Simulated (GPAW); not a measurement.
# Quasiparticle gap of CaS (honeycomb monolayer) in GPAW, part 2 of 2

Wanted: ground state, empty states, screening and self-energy for CaS (honeycomb monolayer).

GPAW 26.7.0; LDA and many-body steps on it, plane waves. Known limits of the many-body steps: not at the basis limit.

So far. Step 4 (Bands along the symmetry lines): The gap is 3.263 eV, as in the run before at this level. Step 5 (Empty states on the mesh, 6×6×1 mesh, 332 bands): On this mesh the gap is 3.263 eV.

## 6. Screening and self-energy, 6×6×1 mesh, 150 bands, screening to 48 eV

G0W0 replaces the xc potential by the self-energy, built once from these orbitals. Only a window of levels is corrected, while the sums run over the empty bands that the input names.

This step: G0W0 on LDA, plane waves, PAW.

run.py

```python
import json
import numpy as np
from gpaw.mpi import world
from gpaw.response.g0w0 import G0W0

gw = G0W0('full.gpw',
    filename='gw',
    kpts=[0, 4],
    bands=(6, 10),
    ecut=48,
    nbands=150,
    truncation='2D',
    integrate_gamma='sphere',
    q0_correction=True,
    frequencies={'type': 'nonlinear', 'domega0': 0.15, 'omega2': 15.0},
    eta=0.1,
    nblocksmax=True)
gw.calculate()
res = {mode: {k: v for k, v in r.items() if k != 'sigma_eskwn'}
       for mode, r in gw.all_results.items()}

if world.rank == 0:
    with open('result.json', 'w') as f:
        json.dump(res, f, default=lambda x: x.tolist())
```

Started as:

```
$ mpirun -n 4 gpaw python run.py
```

Numbers of over 12 decimals in the logs are rounded to 6 here.

The program printed:

```text
Using integrator: PointIntegrator
NonLinearFrequencyDescriptor(from 0.000 to 87.934 eV, 172 points)
Nonperiodic BCs:  [False False  True]
Using integrator: PointIntegrator
NonLinearFrequencyDescriptor(from 0.000 to 87.934 eV, 172 points)
Nonperiodic BCs:  [False False  True]
Applying analytical 2D correction to W:
    Evaluating Gamma point contribution to W on a 17x17x1 grid
  ___  _ _ _
 |   || | | |
 | | || | | |
 |__ ||_____|
 |___|

BZ k-points: Symmetries present (total): 6

  [... matrices ...]
36 k-points: 6 x 6 x 1 Monkhorst-Pack grid + [1/12,1/12,0.000000]
7 k-points in the irreducible part of the Brillouin zone
       k-points in crystal coordinates                weights
   0:     0.00000000    0.00000000    0.00000000          1/36
   1:     0.16666667    0.00000000    0.00000000          6/36
   2:     0.33333333   -0.16666667    0.00000000          6/36
   3:     0.33333333    0.00000000    0.00000000          6/36
   4:     0.33333333    0.33333333    0.00000000          2/36
   5:     0.50000000    0.33333333    0.00000000         12/36
   6:     0.50000000    0.50000000    0.00000000          3/36

Distributing spins, k-points and bands (1 x 2 x 4) over 1 process
Number of blocks: 4

Quasi particle states:
k-points (IBZ indices): [0, 4]
Band range: (6, 10)
  [... matrices ...]
Computational parameters:
Plane wave cut-off: 48 eV
Number of bands: 150
Coulomb cutoff: 2D
Broadening: 0.1 eV

fxc modes: GW
Kernel: RPA
Using full-frequency real axis integration
Summing all q:

Calculating screened Coulomb potential
2D Coulomb truncation
NonLinearFrequencyDescriptor(from 0.000 to 87.934 eV, 172 points)
Removing empty qpoint cache files...

Calculating chi0 body with:
    Ground state adapter containing:
    Number of spins: 1
    Number of kpoints: 36
    Number of irreducible kpoints: 7
    Number of completely occupied states: 8
    Number of partially occupied states: 8
    Occupied states memory: 3.9375 M / cpu

    Linear response parametrization:
    q_c: [1.3877787807814457e-17, 1.3877787807814457e-17, 0.0]
    Number of frequency points: 172
    Planewave cutoff: 48.0
    Number of bands: 150
    Number of planewaves: 151
    Broadening (eta): 0.1
    comm.size: 4
    kncomm.size: 1
    blockcomm.size: 4

    Memory estimate of potentially large arrays:
        chi0_wGG: 14.960373 M / cpu
Integrating chi0 body.

Symmetries of q_c:
    Direct symmetries (Uq -> q): 6
    Indirect symmetries (TUq -> q): 6
In total 12 allowed symmetries.

  [... matrices ...]
7 groups of equivalent kpoints. 80.555556% reduction.

Integral kind: spectral function
Integrating chi0 head and wings.

Symmetries of q_c:
    Direct symmetries (Uq -> q): 6
    Indirect symmetries (TUq -> q): 6
In total 12 allowed symmetries.

  [... matrices ...]
7 groups of equivalent kpoints. 80.555556% reduction.

Integral kind: spectral function wings

Calculating chi0 body with:
    Ground state adapter containing:
    Number of spins: 1
    Number of kpoints: 36
    Number of irreducible kpoints: 7
    Number of completely occupied states: 8
    Number of partially occupied states: 8
[... the further q-points ...]

Results:
f:      Occupation numbers
eps:     KS-eigenvalues [eV]
vxc:     KS vxc [eV]
exx:     Exact exchange [eV]
sigma:   Self-energies [eV]
dsigma:  Self-energy derivatives
Z:       Renormalization factors
qp:      QP-energies [eV]

k-point 0 (0): (0.000, 0.000, 0.000)                GW
band       f     eps     vxc     exx   sigma  dsigma       Z      qp
                                                                   GW
   6   1.000  -3.947 -14.662 -17.720   1.617  -0.325   0.754  -5.033
   7   1.000  -3.564 -12.280 -15.581   1.424  -0.312   0.762  -4.994
   8   0.000  -0.176  -6.018  -2.566  -2.005  -0.174   0.852   1.057
   9   0.000   1.892  -4.621  -2.233  -1.397  -0.170   0.854   2.739

k-point 1 (4): (0.333, 0.333, 0.000)                GW
band       f     eps     vxc     exx   sigma  dsigma       Z      qp
                                                                   GW
   6   1.000  -3.833 -13.857 -17.237   1.627  -0.303   0.768  -5.179
   7   1.000  -3.438 -13.133 -16.221   1.395  -0.290   0.775  -4.751
   8   0.000   0.660 -12.708  -6.946  -2.685  -0.238   0.808   3.146
   9   0.000   0.975 -11.123  -5.400  -2.776  -0.244   0.804   3.345
```

Elapsed: 64 s, on 4 MPI ranks of Arm Neoverse V1, shared host; peak memory 1.5 GiB; 4.2 min of CPU time.

Numbers from this step:

- G0W0 gap on the points computed: 5.807 eV
- least direct G0W0 gap on the computed points: 6.051 eV
- Z at the valence top: 0.7753
- Z at the conduction bottom: 0.8518
- starting gap on the mesh: 3.263 eV
- k of the valence top: 0.3333, 0.3333, 0
- k of the conduction bottom: 0, 0, 0

The gap on the mesh goes from 3.26 eV to 5.81 eV, a correction of +2.54 eV.

Limits: finite bands, cutoff and mesh. v1 is the top filled band, c1 the lowest empty one. The levels before and after the correction (eV, zero at the valence-band top of each column):

|  | conduction bottom | valence top |
| --- | --- | --- |
| Kohn-Sham | 3.26 | 0.00 |
| G0W0 | 5.81 | 0.00 |

|  | level | energy (eV) |
| --- | --- | --- |
| Kohn-Sham | Γ v2 | -0.508 |
| Kohn-Sham | Γ v1 | -0.126 |
| Kohn-Sham | Γ c1 | 3.263 |
| Kohn-Sham | Γ c2 | 5.331 |
| Kohn-Sham | (0.333 0.333 0) v2 | -0.394 |
| Kohn-Sham | (0.333 0.333 0) v1 | 0.000 |
| Kohn-Sham | (0.333 0.333 0) c1 | 4.098 |
| Kohn-Sham | (0.333 0.333 0) c2 | 4.414 |
| G0W0 | Γ v2 | -0.282 |
| G0W0 | Γ v1 | -0.244 |
| G0W0 | Γ c1 | 5.807 |
| G0W0 | Γ c2 | 7.490 |
| G0W0 | (0.333 0.333 0) v2 | -0.428 |
| G0W0 | (0.333 0.333 0) v1 | 0.000 |
| G0W0 | (0.333 0.333 0) c1 | 7.897 |
| G0W0 | (0.333 0.333 0) c2 | 8.096 |

## 7. Where the time went

Times are wall times on 4 MPI ranks of Arm Neoverse V1, shared host, good to a factor of about two.

| step | time | share | memory (GiB) |
| --- | --- | --- | --- |
| relaxation | 26 s | 10 % | 0.95 |
| ground state | 11 s | 4 % | 0.73 |
| bands along the symmetry lines | 12 s | 5 % | 0.79 |
| empty states on the mesh | 2.5 min | 57 % | 6.4 |
| screening and self-energy | 64 s | 24 % | 1.5 |

## 8. What came out

| Quantity | Value |
| --- | --- |
| LDA gap | 3.26 eV, indirect |
| G0W0 gap on the mesh | 5.81 eV |
| GW settings | 6×6×1 mesh, 150 bands, screening to 48 eV, full frequency, Hilbert transform |
| known limits | not at the basis limit |

**Reading.** G0W0 moves the gap on the mesh from 3.26 eV to 5.81 eV (+2.54 eV), with Z of 0.78 and 0.85 at the edges. Only 2 of the mesh's irreducible points were corrected, so a valley elsewhere could overtake. The dearest step here is «empty states on the mesh». Bands and cutoff are finite, so the gap is not at the basis limit. The miss can reach some tenths of an eV and take either sign; the mesh is an error of its own. These stock PAW sets were not made for GW. In the G0W0 run levels were corrected at 2 k points alone, so a gap called «on the mesh» is the least over those, and an edge elsewhere would be missed.

[Paths, hosts, dates, memory and timing lines, banners, echoed tables and standing remarks are left out of the program output.]

[Logs are printed without paths, hosts, clocks, repeated set-up lines and the standing remarks that a program may print on its own settings, such as how far it seeks lower states.]

[Runs of the session that timed out or met a known fault of the program may be left out.]

[Hosts, paths, dates, database ids (printed as entryN), source tags and the programs' standing remarks are cut or masked in the printed files.]
